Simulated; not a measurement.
## Pd(111) / 4 layers Ru(0001) / Pd(111): conductance against the set of pseudopotentials

A convergence study of Pd(111) / 4 layers Ru(0001) / Pd(111) over the set of pseudopotentials.

Program: the unnamed code. Level of theory: unnamed-code plane-wave DFT, PBE, JTH PAW files; ballistic transport by layer matching (Landauer), zero bias, in the first sound run; inputs show where later runs differ. Results are calculated unless marked as measured.

## Step 1: Set-up

The cell holds 14 atoms: 10 Pd and 4 Ru. Its edges and angles: a = 2.751 Å, b = 2.751 Å, c = 30.745 Å, α = 90.0°, β = 90.0°, γ = 120.0°. It derives from Pd and Ru. Regions: lead, 10 atoms (10 Pd); films, 4 atoms (4 Ru). The structure is stacked along c, and the current runs across the ab planes.

## Step 2: Rung 1

This rung of a ladder sets the set of pseudopotentials to jth, with a cutoff of 1800 eV. Energies from -0.27 to 0.27 eV in steps of 0.036 eV cover the slope of the Fermi function at 300 K, so the program can form a conductance.

Input file input.yaml:

```yaml
crystal:
  lattice:
    - [2.7505039575, 0.0, 0.0]
    - [-1.3752519787, 2.3820063004, 0.0]
    - [0.0, 0.0, 30.7454579997]
  atoms:
    - { symbol: Pd, position: [0.0, 0.0, 0.036522095] }
    - { symbol: Pd, position: [0.3333333333, 0.6666666667, 0.1095662851] }
    - { symbol: Pd, position: [0.6666666667, 0.3333333333, 0.1826104751] }
    - { symbol: Pd, position: [0.0, 0.0, 0.2556546652] }
    - { symbol: Ru, position: [0.3333333333, 0.6666666667, 0.3258715226] }
    - { symbol: Ru, position: [0.6666666667, 0.3333333333, 0.3932610475] }
    - { symbol: Ru, position: [0.3333333333, 0.6666666667, 0.4606505724] }
    - { symbol: Ru, position: [0.6666666667, 0.3333333333, 0.5280400973] }
    - { symbol: Pd, position: [0.0, 0.0, 0.5982569548] }
    - { symbol: Pd, position: [0.3333333333, 0.6666666667, 0.6713011448] }
    - { symbol: Pd, position: [0.6666666667, 0.3333333333, 0.7443453348] }
    - { symbol: Pd, position: [0.0, 0.0, 0.8173895249] }
    - { symbol: Pd, position: [0.3333333333, 0.6666666667, 0.8904337149] }
    - { symbol: Pd, position: [0.6666666667, 0.3333333333, 0.963477905] }
kpoints:
  mp_grid: { grid: [13, 13, 1] }
hamiltonian:
  xc: pbe
  pseudopotentials: { kind: paw, source: jth }
scf:
  occupations: { method: fermi_dirac, width: 0.1 }
output:
  transmission:
    leads: [[0, 1]]
    kmesh: [20, 20]
    e_range: [-0.27, 0.27]
    de: 0.036
```

Launch:

```sh
$ dft run input.yaml --threads 4 --pin off --max-ram 8192MiB --backend cpu --events-out ev --progress --plain --runs-dir out
```

Numbers of over 12 decimals in the logs are rounded to 6 here.

What it wrote:

```text
Warning: <dir> the checks of this Pd dataset prove no rule for summing its radial tables, as where they were carried onto another mesh than they were made on, and Gregory's rule is taken, under which a leading mesh point left out moves its sums only by what lay on the interval it spanned. That does not make them correct, and they differ from Quantum ESPRESSO's on this file; a re-export a fraction of a mesh step off can move them. hamiltonian.pseudopotentials.radial_quadrature: simpson_from_first_knot sums it by `pw.x`'s rule; on a PAW file no value gives `pw.x`'s numbers. What more to know: hamiltonian.pseudopotentials.radial_quadrature, in the input reference
Warning: <dir> the checks of this Ru dataset prove no rule for summing its radial tables, as where they were carried onto another mesh than they were made on, and Gregory's rule is taken, under which a leading mesh point left out moves its sums only by what lay on the interval it spanned. That does not make them correct, and they differ from Quantum ESPRESSO's on this file; a re-export a fraction of a mesh step off can move them. hamiltonian.pseudopotentials.radial_quadrature: simpson_from_first_knot sums it by `pw.x`'s rule; on a PAW file no value gives `pw.x`'s numbers. What more to know: hamiltonian.pseudopotentials.radial_quadrature, in the input reference
Engine: dft, x86_64-unknown-linux-gnu
Pseudopotentials: kind: paw
Pseudopotential: Pd, paw, valence charge 18, recommended cutoff 1110 eV (normal), Pd.paw
Pseudopotential: Ru, paw, valence charge 16, recommended cutoff 1800 eV (normal), Ru.paw
Functional definition: PBE
  parameter kappa = 0.804
  parameter beta = 0.066725
  exchange = pbe_x(kappa = kappa, mu = beta*pi^2/3)
  correlation = pbe_c(beta = beta)
Crystal: 14 atoms, lattice volume = 201.436 Å³
Basis set: ecut = 1800 eV, 35145 PW (Γ)
Bands: 147, of which v1, the nominal top of the filled ones, is band 122 counted from 1 (121 counted from 0)
Symmetry: 12 space group operations
Space group: P-3m1 (ITA 164), of the structure as read, at distance tolerance 5.9e-5 Å
k-points: 21 of 169
Non-local potential: Pd, projectors of the file, l = 0: 2, l = 1: 2, l = 2: 2
Non-local potential: Ru, projectors of the file, l = 0: 2, l = 1: 2, l = 2: 2
PAW form: soft (Blöchl's): semilocal exchange-correlation on the pseudo side does not see the compensation charge
PAW one-centre angular grid: Pd, 590 points (default); XC on 134 of its mesh's 942 points in the sphere
PAW one-centre angular grid: Ru, 590 points (default); XC on 64 Gauss nodes
Initial density: superposition of atomic densities (chi_scale 0.1, normalization cell)
Initial wavefunctions: pseudopotential atomic-orbital guess
Functional: x = pbe(κ = 0.804, μ = 0.219515), c = pbe(β = 0.066725)
SCF iter   1: F=—  HF=-93162.170152 eV  |F-HF|=—  |Δ(HF+E_count)|=         —  Δρ=9.02e-2  dr2=1.60e1  ethr=3.10e-3  ⟨swp⟩=11.4  Hψ=18768  notcnv=0  defer=106
preconditioner: auto → Kerker (q_TF=auto, 2.817 Å⁻¹)  [metal: Δε(μ)=0.006 eV  Ē_g=7.515 eV  σ=0.100 eV  W_gap=0.01  n_scr=80 (ndim 8)  ℏωp=30.1 eV  f_vac=0.000  D(μ)=21.29/eV (n_scr^D=252)]
SCF iter   2: F=—  HF=-93158.624819 eV  |F-HF|=—  |Δ(HF+E_count)|=    3.55e0  Δρ=4.60e-2  dr2=4.37e0  ethr=3.10e-3  ⟨swp⟩=2.2  Hψ=5275  notcnv=0  defer=145
SCF iter   3: F=—  HF=-93157.339772 eV  |F-HF|=—  |Δ(HF+E_count)|=    1.29e0  Δρ=9.01e-3  dr2=1.44e0  ethr=1.79e-3  ⟨swp⟩=2.5  Hψ=4704  notcnv=0  defer=145
SCF iter   4: F=—  HF=-93157.316049 eV  |F-HF|=—  |Δ(HF+E_count)|=   2.37e-2  Δρ=4.64e-3  dr2=7.78e-1  ethr=5.88e-4  ⟨swp⟩=1.8  Hψ=3426  notcnv=0  defer=145
SCF iter   5: F=—  HF=-93157.309477 eV  |F-HF|=—  |Δ(HF+E_count)|=   6.57e-3  Δρ=1.36e-3  dr2=6.66e-2  ethr=3.19e-4  ⟨swp⟩=2.0  Hψ=3076  notcnv=0  defer=145
SCF iter   6: F=—  HF=-93157.308899 eV  |F-HF|=—  |Δ(HF+E_count)|=   5.78e-4  Δρ=2.55e-4  dr2=2.55e-4  ethr=2.73e-5  ⟨swp⟩=2.0  Hψ=3207  notcnv=0  defer=145
SCF iter   7: F=—  HF=-93157.308917 eV  |F-HF|=—  |Δ(HF+E_count)|=   1.78e-5  Δρ=1.53e-4  dr2=5.48e-5  ethr=1.04e-7  ⟨swp⟩=2.5  Hψ=5462  notcnv=0  defer=145
SCF iter   8: F=—  HF=-93157.309194 eV  |F-HF|=—  |Δ(HF+E_count)|=   2.76e-4  Δρ=8.51e-5  dr2=2.14e-5  ethr=2.25e-8  ⟨swp⟩=2.0  Hψ=5246  notcnv=0  defer=145
SCF iter   9: F=—  HF=-93157.309190 eV  |F-HF|=—  |Δ(HF+E_count)|=   3.52e-6  Δρ=2.36e-5  dr2=6.44e-6  ethr=8.79e-9  ⟨swp⟩=2.4  Hψ=5127  notcnv=0  defer=148
SCF iter  10: F=—  HF=-93157.309190 eV  |F-HF|=—  |Δ(HF+E_count)|=   2.16e-7  Δρ=3.45e-6  dr2=5.52e-7  ethr=2.64e-9  ⟨swp⟩=1.0  Hψ=2939  notcnv=0  defer=148
SCF iter  11: F=-93157.309190 eV  HF=-93157.309190 eV  |F-HF|=2.17e-8  |Δ(HF+E_count)|=   2.25e-8  Δρ=3.19e-6  dr2=2.23e-8  ethr=4.10e-11  ⟨swp⟩=13.1  Hψ=12821  notcnv=0
SCF 1 converged in 11 iterations: F = -93157.309190 eV  dr2 = 2.23e-8
  greatest PAW one-centre occupation: 1.000 electrons in one spin orbital (limit 2), on the Pd atom at site 9 (counted from 0), in its partial waves of l = 0
transmission: 354 of 3476 steps passed
transmission: 702 of 3476 steps passed
[...]
transmission: 3476 of 3476 steps passed
SCF converged after 11 iterations
Free energy (F): -93157.309190 eV
Harris-Foulkes:  -93157.309190 eV  (|F-HF|=2.17e-8)
Internal energy: -93156.625960 eV  (E = F + TS)
E sigma→0 (E₀):  -93156.967575 eV
Entropy (-TS):   -0.683230 eV (-48.802 meV/atom)
Fermi energy:    24.244499 eV
--- Per-component energies (eV) ---
  E_band       = -752.739557
  E_kinetic    = 4858.281706
  E_local      = -16038.915684  (includes V_loc(G=0)·N_el)
  E_nonlocal   = -1652.262814
  E_hartree    = 5548.636837
  E_xc         = -1590.461759
  E_vxc        = -1897.455448  (∫ρ·V_xc dr)
  E_paw        = -47993.302442  (= ΣΔE_a)
  E_vpaw       = 2880.351000  (= ΣTr[D̂ρ^β])
  E_aug_tail   = 0.000135  (compensation charges beyond the density's cutoff)
  E_ewald      = -36288.601939
  E_smearing   = -0.683230  (= −TS)
  E_closure    = 0.000000  (closes the sum)
  Σ components = -93157.309190   (vs F -93157.309190, Δ=0.00e0)
--- Band table (eV; the first three rows and the last of 21) ---
  k-point 0: bands = [... 118 lower, 23.1478, 23.1478, 23.1512, 23.2335, 23.2335, 23.4195, 23.4195, 23.6725, ... 21 higher]
  k-point 1: bands = [... 118 lower, 23.1036, 23.1798, 23.1817, 23.2480, 23.2685, 23.2880, 23.4381, 23.5633, ... 21 higher]
  k-point 2: bands = [... 118 lower, 22.9628, 23.0967, 23.1358, 23.2674, 23.3747, 23.4591, 23.4895, 23.5146, ... 21 higher]
  k-point 20: bands = [... 118 lower, 24.0559, 24.1330, 24.1880, 25.0486, 25.0989, 25.2049, 25.3946, 25.6057, ... 21 higher]
--- Transmission ---
  basis      : 253 plane waves across, 79 finite elements along
  points     : 44, standing for a mesh of 20 x 20
  filling    : by the input's occupations and mesh, since the crystals that have channels conduct as metals do. If one of these is a semiconductor, that mesh has misplaced its level
  energies   : 16 from -0.270000 to 0.270000 eV about the Fermi level, 0.036000 eV apart; the leads are filled to 0.000000 eV, and channels, transmission and decay are at 0.018000 eV
  crystal 0  : Pd1, at the sites [0, 1], period 2.2458 Å, over 22.46 Å; its Hamiltonian steps by up to 5.4 meV
    offset         : up to 0.0000 Å between an atom of the period and one for which it stands
    filled         : 45.8 meV over the level at which it is neutral
    channels       : 1.292500e0 a spin
    conductance    : 1.5612e15 S/m² at 300 K; may be off by some 0.0 % by where its bands' edges are placed, 5.0 % from the k-mesh, 15.5 % from the distance to neutral
    slowest decay  : 0.1757 /Å at (0.3500, 0.3000)
  junction   : crystal 0 to crystal 0, -1.57 to 26.93 Å
    transmission   : 5.378356e-1 a spin
    conductance    : 6.4033e14 S/m² at 300 K (6.3210e14 on every other point, 6.3879e14 on every other energy)
    error estimate : 0.2 % from the energy spacing and 1.1 % from band edges of the leads and from resonances (wavevectors taken as independent; lower de), 11.5 % from the k-mesh, 6.9 % from the steps of its leads' Hamiltonians or their offsets (lay more layers), 5.0 % from the distance to neutral
    resistance     : 9.2118e-4 Ω µm² beyond half of each lead's own
```

The job ended after 19 min (4 threads of Intel Xeon Platinum 8488C (Sapphire Rapids), shared host; peak memory 6.1 GiB; 68 min of CPU time).

In the SCF lines HF is the Harris–Foulkes energy and dr2 the Hartree energy of the density residual, in eV; the loop may stop once dr2 is under the threshold and the program's other checks hold. Hψ counts applications of the Hamiltonian.

This step gave:

- free energy: -93157.3092 eV
- energy at zero smearing: -93156.9676 eV
- Fermi energy: 24.24 eV
- cell area: 6.552 Å²
- step of the lead's potential: 5.4 meV
- ballistic conductance of the lead: 1.56e15 S/m²
- estimated errors of the lead's conductance: 0, 5, 15.5 % (band edges, k-mesh, distance from neutral)
- lead conductance per cell: 1.320 G₀
- conductance of the junction: 6.40e14 S/m²
- junction conductance per cell: 0.5415 G₀
- estimated errors of the junction's conductance: 0.2, 1.1, 11.5, 6.9, 5 % (energy step, band edges, k-mesh, leads' steps, distance from neutral)
- area resistance that the stack adds (contact term taken off, spin by spin): 0.9212 fΩ m²

Per spin. Transmission, zone mean against energy, zero at the Fermi level:

```tsv
energy (eV)	transmission, zone mean
-0.270	0.797
-0.234	0.766
-0.198	0.780
-0.162	0.718
-0.126	0.706
-0.090	0.636
-0.054	0.546
-0.018	0.531
0.018	0.538
0.054	0.521
0.090	0.525
0.126	0.504
0.162	0.488
0.198	0.401
0.234	0.347
0.270	0.288
```

Per spin. Open channels, zone mean, lead against energy, zero at the Fermi level:

```tsv
energy (eV)	open channels, zone mean, lead
-0.270	1.88
-0.234	2.00
-0.198	2.01
-0.162	2.16
-0.126	1.97
-0.090	1.75
-0.054	1.58
-0.018	1.32
0.018	1.29
0.054	1.07
0.090	0.932
0.126	0.887
0.162	0.858
0.198	0.873
0.234	0.618
0.270	0.497
```

Transmission over k1 and k2. At -0.0180 eV from the Fermi level (the log's summary may quote the solved energy on the other side of it).

Ten even steps from '0' (0.00) to '9' (1.49):
```
32166666612356566565
61510060015166420246
16192311329161520025
56020420240206560006
56034640046430656226
56612462026421665545
16010025005200106166
66032000404000230665
31124420044002442113
22590665446445660952
33112442004400244211
65660320004040002306
16616010025005200106
55455661246202642166
56226560346400464306
56000656020420240206
15200251619231132916
66420246615100600151
35656656532166666612
23615551632361555163
```
Columns: k1 (b1) from -0.5 to 0.45; rows upwards: k2 (b2) from -0.5 to 0.45.

The lead's potential steps by 5.4 meV from period to period, small in itself. The program estimates the junction's conductance to 12 % from the k-mesh, 5 % from the leads' distance from neutral and 6.9 % from their steps.

By hand: 1/G − 1/G_lead = 1/0.6403 − 1/1.561 = 0.921 fΩ m² with G in 10¹⁵ S/m².

## Step 3: Rung 2, cutoff 1142.88 eV

This rung of a ladder sets the set of pseudopotentials to nc-default, with a cutoff of 1142.88 eV.

This step: unnamed-code plane-wave DFT, PBE, norm-conserving files; ballistic transport by layer matching (Landauer), zero bias (unnamed code).

input.yaml, as its differences from that of step 2:

```diff
@@ -24,3 +24,3 @@
   xc: pbe
-  pseudopotentials: { kind: paw, source: jth }
+  pseudopotentials: { kind: nc }
 scf:
```

What it wrote:

```text
[...]
Crystal: 14 atoms, lattice volume = 201.436 Å³
Basis set: ecut = 1142.878222 eV, 17683 PW (Γ)
Bands: 147, of which v1, the nominal top of the filled ones, is band 122 counted from 1 (121 counted from 0)
Symmetry: 12 space group operations
[...]
k-points: 21 of 169
[...]
--- Transmission ---
  basis      : 163 plane waves across, 80 finite elements along
  points     : 44, standing for a mesh of 20 x 20
[...]
filled         : 46.1 meV over the level at which it is neutral
    channels       : 1.292500e0 a spin
[...]
slowest decay  : 0.1748 /Å at (0.3500, 0.3000)
  junction   : crystal 0 to crystal 0, -2.25 to 26.25 Å
    transmission   : 5.330891e-1 a spin
[...]
resistance     : 9.3556e-4 Ω µm² beyond half of each lead's own
[key lines of the parts left out:]
SCF converged after 23 iterations
Free energy (F): -47859.265259 eV
Fermi energy:    20.983038 eV
```

Elapsed: 6.1 min, on 4 threads; peak memory 3.1 GiB.

Numbers from this step:

| Item | Value |
| --- | --- |
| free energy | -47859.2653 eV |
| energy at zero smearing | -47858.9234 eV |
| Fermi energy | 20.98 eV |
| step of the lead's potential | 5.5 meV |
| ballistic conductance of the lead | 1.57e15 S/m² |
| estimated errors of the lead's conductance | 0, 5, 15.4 % (band edges, k-mesh, distance from neutral) |
| lead conductance per cell | 1.327 G₀ |
| conductance of the junction | 6.36e14 S/m² |
| junction conductance per cell | 0.5376 G₀ |
| estimated errors of the junction's conductance | 0.3, 1.8, 11.6, 6.5, 5.1 % (energy step, band edges, k-mesh, leads' steps, distance from neutral) |
| area resistance that the stack adds (contact term taken off, spin by spin) | 0.9356 fΩ m² |

Per spin. Table of transmission, zone mean by energy, zero at the Fermi level:

```tsv
energy (eV)	transmission, zone mean
-0.270	0.785
-0.234	0.760
-0.198	0.772
-0.162	0.712
-0.126	0.700
-0.090	0.615
-0.054	0.545
-0.018	0.527
0.018	0.533
0.054	0.511
0.090	0.525
0.126	0.503
0.162	0.479
0.198	0.396
0.234	0.349
0.270	0.286
```

The conductance of the junction is 6.4e14 S/m², 0.71 % under the 6.4e14 S/m² of the last finished run, within the error estimates, leads' steps apart, of 12 and 12 %.

(Continued in part 2 of 2.)

[Logs are printed without paths, hosts, clocks, repeated set-up lines and the standing remarks that a program may print on its own settings, such as how far it seeks lower states.]

[Hosts, paths, dates, database ids (printed as entryN), source tags and the programs' standing remarks are cut or masked in the printed files.]
